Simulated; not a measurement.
**Simulated STM of Rh(110)-(1x2)-Pb surface alloy**

Wanted: filled- and empty-state images of Rh(110)-(1x2)-Pb surface alloy.

Method: plane-wave DFT, PBE, built-in PAW, in the first sound run; inputs show where later runs differ.

Report form: the programs' logs are mostly left out.

### 1. The starting structure

The cell holds 10 atoms: 9 Rh and 1 Pb. Cell: a = 7.600 Å, b = 2.687 Å, c = 22.738 Å, α = 90.0°, β = 90.0°, γ = 90.0°. Vacuum lies along c.

### 2. Relaxing the slab

The structure is relaxed first, because levels and dipoles at a surface follow the positions of the outer atoms.

The input, input.yaml:

```yaml
crystal:
  lattice:
    - [7.6, 0.0, 0.0]
    - [0.0, 2.6870057685, 0.0]
    - [0.0, 0.0, 22.738011537]
  atoms:
    - { symbol: Rh, position: [0.0, 0.0, 0.3738233656] }
    - { symbol: Rh, position: [0.5, 0.0, 0.3738233656] }
    - { symbol: Rh, position: [0.25, 0.5, 0.4329095738] }
    - { symbol: Rh, position: [0.75, 0.5, 0.4329095738] }
    - { symbol: Rh, position: [0.0, 0.0, 0.4919957821] }
    - { symbol: Rh, position: [0.5, 0.0, 0.4919957821] }
    - { symbol: Rh, position: [0.25, 0.5, 0.5510819903] }
    - { symbol: Rh, position: [0.75, 0.5, 0.5510819903] }
    - { symbol: Rh, position: [0.0, 0.0, 0.6101681985] }
    - { symbol: Pb, position: [0.5, 0.0, 0.6261766344] }
kpoints:
  mp_grid: { grid: [4, 10, 1] }
hamiltonian:
  xc: pbe
scf:
  occupations: { method: fermi_dirac, width: 0.1 }
  convergence: { dr2_threshold: 1.0e-08 }
efield:
  axis: 3
  dipole_correction: true
  ramp_position: 0.97
  ramp_width: 0.06
relax:
  f_tol: 0.015
  max_steps: 90
  constraints: [{ sites: [0, 1, 2, 3] }]
output:
  write_potential: true
  write_density: true
  volumetric_format: npy
```

The run is started by

```console
> dft run input.yaml --threads 4 --pin off --max-ram 6144MiB --backend cpu --events-out ev --progress --plain --runs-dir out
```

Run time: 56 s. Hardware: 4 threads of Intel Xeon Platinum 8488C (Sapphire Rapids), shared host; peak memory 1.6 GiB; 3.6 min of CPU time.

Relaxation path:

| step | energy less that of the first step (eV) | largest force component (eV/Å) |
| --- | --- | --- |
| 1 | 0.0000 | 0.7158 |
| 2 | -0.0863 | 0.3298 |
| 3 | -0.1069 | 0.0772 |
| 4 | -0.1076 | 0.0133 |

Forces are held to the 4 operations that the run works with; a distortion that breaks them can't arise in this run.

The atoms that moved most (Å):

```
atom      dx     dy      dz  length
Pb10   0.000  0.000   0.131   0.131
 Rh9   0.000  0.000  -0.094   0.094
 Rh7   0.010  0.000   0.060   0.061
 Rh8  -0.010  0.000   0.060   0.061
 Rh5   0.000  0.000  -0.056   0.056
 Rh6   0.000  0.000  -0.027   0.027
```

This step gave:

```
energy at zero smearing        : -69526.8855 eV
work function, upper face      : 4.082 eV
work function, lower face      : 4.567 eV
dipole along the normal        : 0.05475 e·Å
step between the vacuum levels : -0.4851 eV
```

The relaxation took 4 steps and lowered the energy by 0.11 eV; the largest force on the free atoms ends at 0.013 eV/Å.

The work function of the upper face is 4.08 eV.

### 3. Band densities for the images

This step: plane-wave DFT, PBE, built-in PAW; Tersoff-Hamann images.

In the Tersoff-Hamann model the current follows the density of the states between the Fermi level and the bias, at the tip's place. That density is a faint tail, so the mesh is dense, empty bands are added and converged tightly, and narrow windows give the spectrum.

The input, input.yaml:

```yaml
crystal:
  lattice:
    - [7.6, 0.0, 0.0]
    - [0.0, 2.6870057685, 0.0]
    - [0.0, 0.0, 22.738011537]
  atoms:
    - { symbol: Rh, position: [0.0, 0.0, 0.3738233656] }
    - { symbol: Rh, position: [0.5, 0.0, 0.3738233656] }
    - { symbol: Rh, position: [0.25, 0.5, 0.4329095738] }
    - { symbol: Rh, position: [0.75, 0.5, 0.4329095738] }
    - { symbol: Rh, position: [0.0, 0.0, 0.4895118888] }
    - { symbol: Rh, position: [0.5, 0.0, 0.490797697] }
    - { symbol: Rh, position: [0.2513046213, 0.5, 0.5537132743] }
    - { symbol: Rh, position: [0.7486953787, 0.5, 0.5537132743] }
    - { symbol: Rh, position: [0.0, 0.0, 0.6060171354] }
    - { symbol: Pb, position: [0.5, 0.0, 0.6319479497] }
kpoints:
  mp_grid: { grid: [8, 22, 1] }
hamiltonian:
  xc: pbe
scf:
  occupations: { method: fermi_dirac, width: 0.05 }
  convergence: { dr2_threshold: 1.0e-09 }
  n_extra_bands: 22
efield:
  axis: 3
  dipole_correction: true
  ramp_position: 0.97
  ramp_width: 0.06
output:
  band_densities:
    - { e_range: [-0.2, 0] }
    - { e_range: [-0.7, 0] }
    - { e_range: [-1.5, 0] }
    - { e_range: [0, 0.2] }
    - { e_range: [0, 0.7] }
    - { e_range: [0, 1.5] }
    - { e_range: [-2.0, -1.8] }
    - { e_range: [-1.8, -1.6] }
    - { e_range: [-1.6, -1.4] }
    - { e_range: [-1.4, -1.2] }
    - { e_range: [-1.2, -1.0] }
    - { e_range: [-1.0, -0.8] }
    - { e_range: [-0.8, -0.6] }
    - { e_range: [-0.6, -0.4] }
    - { e_range: [-0.4, -0.2] }
    - { e_range: [0.2, 0.4] }
    - { e_range: [0.4, 0.6] }
    - { e_range: [0.6, 0.8] }
    - { e_range: [0.8, 1.0] }
    - { e_range: [1.0, 1.2] }
    - { e_range: [1.2, 1.4] }
    - { e_range: [1.4, 1.6] }
    - { e_range: [1.6, 1.8] }
    - { e_range: [1.8, 2.0] }
  band_residual_tolerance: 0.0001
  dos: { projected: true, e_range: [-5, 4] }
  write_potential: true
  write_density: true
  volumetric_format: npy
```

Run time: 81 s. Hardware: 4 threads; peak memory 3.3 GiB.

This step gave:

| Property | Result |
| --- | --- |
| energy at zero smearing | -69526.8683 eV |
| work function, lower face | 4.553 eV |
| dipole along the normal | 0.05316 e·Å |
| decay constant at -0.2 V | 1.134 Å⁻¹ |
| decay constant at -0.7 V | 1.146 Å⁻¹ |
| decay constant at -1.5 V | 1.181 Å⁻¹ |
| decay constant at +0.2 V | 1.087 Å⁻¹ |
| decay constant at +0.7 V | 1.038 Å⁻¹ |
| decay constant at +1.5 V | 0.9831 Å⁻¹ |
| step between the vacuum levels | -0.4711 eV |

Tip height over the top atom over a1 and a2. Constant current at the density 4.376e-06 e/Å^3, sample bias +0.2 V.

Ten even steps from '0' (3.87 Å) to '9' (4.16 Å):
```
000011235678999987653211000
000011235678999987653211000
000011234678999987643211000
000011234678999987643211000
000001234578999987543210000
000001234578899887543210000
000001234567899876543210000
000001234567888876543210000
000001234567888876543210000
000001234567888876543210000
000001234567899876543210000
000001234578899887543210000
000001234578999987543210000
000011234678999987643211000
000011234678999987643211000
000011235678999987653211000
000011235678999987653211000
000011235678999987653211000
```
Columns: a1 from 0 to 0.963; rows upwards: a2 from 0 to 0.944.

Tip height over the top atom over a1 and a2. Constant current at the density 5.825e-04 e/Å^3, sample bias +0.7 V.

Ten even steps from '0' (2.19 Å) to '9' (2.79 Å):
```
555432113468999986431123455
555431112468999986421113455
554421112468999986421112445
554321012467999976421012345
544321002467899876420012344
444321002467899876420012344
444320001357899875310002344
443210001357888875310001234
443210001357888875310001234
443210001357888875310001234
444320001357899875310002344
444321002467899876420012344
544321002467899876420012344
554321012467999976421012345
554421112468999986421112445
555431112468999986421113455
555432113468999986431123455
555432113568999986531123455
```
Columns: a1 from 0 to 0.963; rows upwards: a2 from 0 to 0.944.

Tip height over the top atom over a1 and a2. Constant current at the density 8.266e-05 e/Å^3, sample bias +1.5 V.

Ten even steps from '_' (3.74 Å) to '@' (4.28 Å):
```
__________..::--++**##%%@@@@@@@@%%##**++--::..________
____________..--==**##%%@@@@@@@@%%##**==--..__________
____________..--==**##%%@@@@@@@@%%##**==--..__________
____________..--==**##%%@@@@@@@@%%##**==--..__________
____________..--==**##%%@@@@@@@@%%##**==--..__________
____________..--==**##%%@@@@@@@@%%##**==--..__________
____________..--==**##%%@@@@@@@@%%##**==--..__________
____________..--==**##%%@@@@@@@@%%##**==--..__________
____________..--==**##%%@@@@@@@@%%##**==--..__________
____________..--==**##%%@@@@@@@@%%##**==--..__________
____________..--==**##%%@@@@@@@@%%##**==--..__________
____________..--==**##%%@@@@@@@@%%##**==--..__________
____________..--==**##%%@@@@@@@@%%##**==--..__________
____________..--==**##%%@@@@@@@@%%##**==--..__________
____________..--==**##%%@@@@@@@@%%##**==--..__________
____________..--==**##%%@@@@@@@@%%##**==--..__________
__________..::--++**##%%@@@@@@@@%%##**++--::..________
__________..::--++**##%%@@@@@@@@%%##**++--::..________
```
Columns: a1 from 0 to 0.963; rows upwards: a2 from 0 to 0.944.

Tip height over the top atom over a1 and a2. Constant current at the density 2.563e-05 e/Å^3, sample bias -1.5 V.

Values in Å, 12 rows by 16 columns, each cell a mean:
```
3.76 3.74 3.73 3.78 3.91 4.06 4.19 4.27 4.28 4.25 4.14 4.01 3.85 3.75 3.73 3.75
3.75 3.74 3.73 3.78 3.91 4.06 4.19 4.26 4.28 4.24 4.14 4.00 3.85 3.75 3.73 3.75
3.75 3.74 3.73 3.77 3.90 4.05 4.18 4.25 4.27 4.23 4.13 3.99 3.84 3.74 3.73 3.75
3.75 3.74 3.73 3.77 3.89 4.04 4.17 4.24 4.26 4.22 4.12 3.98 3.83 3.74 3.73 3.74
3.75 3.74 3.72 3.76 3.88 4.03 4.16 4.24 4.25 4.21 4.11 3.97 3.82 3.73 3.73 3.74
3.75 3.74 3.72 3.76 3.88 4.03 4.16 4.23 4.25 4.21 4.11 3.97 3.82 3.73 3.72 3.74
3.75 3.74 3.72 3.76 3.88 4.03 4.16 4.23 4.25 4.21 4.11 3.97 3.82 3.73 3.72 3.74
3.75 3.74 3.72 3.76 3.89 4.03 4.17 4.24 4.26 4.22 4.12 3.98 3.83 3.74 3.73 3.74
3.75 3.74 3.73 3.77 3.90 4.05 4.18 4.25 4.27 4.23 4.13 3.99 3.84 3.74 3.73 3.75
3.75 3.74 3.73 3.78 3.91 4.05 4.19 4.26 4.28 4.24 4.14 4.00 3.85 3.75 3.73 3.75
3.75 3.74 3.73 3.78 3.91 4.06 4.19 4.27 4.28 4.24 4.14 4.01 3.85 3.75 3.73 3.75
3.76 3.74 3.74 3.79 3.92 4.07 4.20 4.27 4.29 4.25 4.15 4.01 3.86 3.75 3.74 3.75
```
Columns: a1 from 0 to 0.963; rows upwards: a2 from 0 to 0.944.

Density over a1 and a2. Constant height 4 Å over the top atom, sample bias -0.7 V.

Ten even steps from '_' (0.96 × 1e-5 e/Å³) to '@' (3.61 × 1e-5 e/Å³):
```
______________..--==**##@@@@@@@@##**==--..____________
______________..::==**##@@@@@@@@##**==::..____________
______________..::==**##%%@@@@%%##**==::..____________
______________..::==++##%%@@@@%%##++==::..____________
______________..::==++##%%@@@@%%##++==::..____________
______________..::==++##%%@@@@%%##++==::..____________
______________..::==++##%%%%%%%%##++==::..____________
______________..::--++**%%%%%%%%**++--::..____________
______________..::--++**%%%%%%%%**++--::..____________
______________..::--++**%%%%%%%%**++--::..____________
______________..::==++##%%%%%%%%##++==::..____________
______________..::==++##%%@@@@%%##++==::..____________
______________..::==++##%%@@@@%%##++==::..____________
______________..::==++##%%@@@@%%##++==::..____________
______________..::==**##%%@@@@%%##**==::..____________
______________..::==**##@@@@@@@@##**==::..____________
______________..--==**##@@@@@@@@##**==--..____________
______________..--==**##@@@@@@@@##**==--..____________
```
Columns: a1 from 0 to 0.963; rows upwards: a2 from 0 to 0.944.

The local density of states 4 A over the top atom by energy, zero at the Fermi level; values in e/(Å³ eV):

```
energy (eV)  mean over the cell  over Pb (atom 10)  over Rh (atom 9)
      -1.90              6.2e-6             1.6e-5            9.8e-7
      -1.70              2.1e-6             5.3e-6            7.1e-7
      -1.50              6.5e-6             1.5e-5            2.4e-6
      -1.30              6.8e-6             1.5e-5            3.8e-6
      -1.10              8.2e-6             1.9e-5            4.8e-6
      -0.90              1.3e-5             3.1e-5            5.9e-6
      -0.70              1.6e-5             3.0e-5            1.1e-5
      -0.50              3.3e-5             6.7e-5            1.9e-5
      -0.30              2.5e-5             4.8e-5            1.7e-5
      -0.10              2.2e-5             4.7e-5            9.2e-6
       0.10              2.2e-5             3.2e-5            1.7e-5
       0.30              4.0e-5             4.6e-5            3.8e-5
       0.50              4.3e-5             5.5e-5            4.7e-5
       0.70              6.5e-5             1.3e-4            4.4e-5
       0.90              6.1e-5             1.2e-4            3.2e-5
       1.10              5.6e-5             1.1e-4            2.5e-5
       1.30              1.0e-4             2.0e-4            3.7e-5
       1.50              8.1e-5             1.5e-4            3.8e-5
       1.70              1.1e-4             2.0e-4            4.2e-5
       1.90              1.4e-4             2.3e-4            7.4e-5
```

States from 0 to 0.2 eV. Planar mean of the window's density against height over the top atom:

```
height over the top atom (Å)  planar mean of the window's density (e/Å³)
                        1.50                                      7.7e-4
                        1.75                                      4.8e-4
                        2.00                                      2.9e-4
                        2.25                                      1.8e-4
                        2.50                                      1.1e-4
                        2.75                                      6.3e-5
                        3.00                                      3.7e-5
                        3.25                                      2.2e-5
                        3.50                                      1.3e-5
                        3.75                                      7.5e-6
                        4.00                                      4.4e-6
                        4.25                                      2.5e-6
                        4.50                                      1.5e-6
                        4.75                                      8.4e-7
                        5.00                                      4.9e-7
                        5.25                                      2.8e-7
                        5.50                                      1.6e-7
                        5.75                                      9.3e-8
                        6.00                                      5.4e-8
                        6.25                                      3.1e-8
                        6.50                                      1.8e-8
                        6.75                                      1.0e-8
```

Projected DOS per atom over height of the atomic layer and energy from the Fermi level. Layers: Rh2 Rh2 Rh2 Rh2 Rh Pb from below.

Ten even steps from '_' (0.18 states/eV) to '@' (2.41 states/eV), each cell a mean:
```
__________::
__________..
__________::
__________::
__________..
__________::
__________..
::::::::--..
######++**..
%%##**++##__
@@##++%%@@..
%%==++**##__
%%==++++%%..
@@--====%%__
##++==++##..
@@##%%@@@@::
%%####@@++::
++++======__
**%%==####..
::++==++==__
--**##**==__
..**@@++--__
```
Columns: height of the atomic layer (Å) from 8.5 to 14.4 (not evenly spaced); rows upwards: energy from the Fermi level (eV) from -4.97 to 3.92.

Band density in the ca plane at fractional y = 0.000, with atoms of Rh and Pb within 0.2 Å of it.

Values in Å⁻³, 11 rows by 16 columns, each cell a mean:
```
0.00 0.02 0.16 0.04 0.03 0.09 0.01 0.13 0.10 0.00 0.00 0.00 0.00 0.00 0.00 0.00
0.00 0.01 0.02 0.00 0.00 0.01 0.00 0.01 0.02 0.00 0.00 0.00 0.00 0.00 0.00 0.00
0.00 0.00 0.00 0.00 0.00 0.00 0.00 0.00 0.00 0.00 0.00 0.00 0.00 0.00 0.00 0.00
0.00 0.01 0.01 0.00 0.00 0.01 0.00 0.00 0.00 0.00 0.00 0.00 0.00 0.00 0.00 0.00
0.00 0.04 0.18 0.06 0.02 0.10 0.01 0.00 0.00 0.01 0.00 0.00 0.00 0.00 0.00 0.00
0.00 0.06 0.37 0.11 0.08 0.19 0.03 0.00 0.00 0.01 0.00 0.00 0.00 0.00 0.00 0.00
0.00 0.03 0.09 0.03 0.01 0.06 0.01 0.00 0.00 0.00 0.00 0.00 0.00 0.00 0.00 0.00
0.00 0.00 0.01 0.00 0.00 0.00 0.00 0.00 0.00 0.00 0.00 0.00 0.00 0.00 0.00 0.00
0.00 0.00 0.00 0.00 0.00 0.00 0.00 0.00 0.00 0.00 0.00 0.00 0.00 0.00 0.00 0.00
0.00 0.01 0.04 0.01 0.01 0.03 0.00 0.02 0.03 0.00 0.00 0.00 0.00 0.00 0.00 0.00
0.00 0.02 0.21 0.05 0.04 0.11 0.01 0.15 0.11 0.00 0.00 0.00 0.00 0.00 0.00 0.00
```
Columns run along c (16.0 Å, from fractional 0.27 to 0.97 of the cell), rows up along a (7.6 Å). Atoms in or near the plane, at fractional coordinates: Rh at (0.37, 0.00), Rh at (0.37, 0.50), Rh at (0.49, 0.00), Rh at (0.49, 0.50), Rh at (0.61, 0.00), Pb at (0.63, 0.50).

Band density in the ca plane at fractional y = 0.000, with atoms of Rh and Pb within 0.2 Å of it.

Ten steps, logarithmic in the rise over the least value, from '0' (0.0 Å⁻³) to '9' (1.1 Å⁻³), each cell a mean:
```
00125799852257864126898753100000000000000000
00124677741136653114677642100000000000000000
00113444320123331101344421000000000000000000
00011221111111111111122211000000000000000000
00001111112111001111111110000000000000000000
00001111111111011111111100000000000000000000
00012333211112221111111111100000000000000000
00123566531124542111111122110000000000000000
00135789852146864321101112211000000000000000
00135799962268886421002222221000000000000000
00135799862257875321102222211000000000000000
00124677641135763211101122210000000000000000
00013444310113432111111111110000000000000000
00011222111111111111111111000000000000000000
00001111112111001111111100000000000000000000
00011111111111001111111110000000000000000000
00012332211112221111233321000000000000000000
00123566531134542113566532100000000000000000
00124788852146764125888742100000000000000000
00124799852257864226899753100000000000000000
```
Columns run along c (16.0 Å, from fractional 0.27 to 0.97 of the cell), rows up along a (7.6 Å). Atoms in or near the plane, at fractional coordinates: Rh at (0.37, 0.00), Rh at (0.37, 0.50), Rh at (0.49, 0.00), Rh at (0.49, 0.50), Rh at (0.61, 0.00), Pb at (0.63, 0.50).

(Continued in part 2 of 2.)

[Logs are printed without paths, hosts, clocks, repeated set-up lines and the standing remarks that a program may print on its own settings, such as how far it seeks lower states.]

[Hosts, paths, dates, database ids (printed as entryN), source tags and the programs' standing remarks are cut or masked in the printed files.]
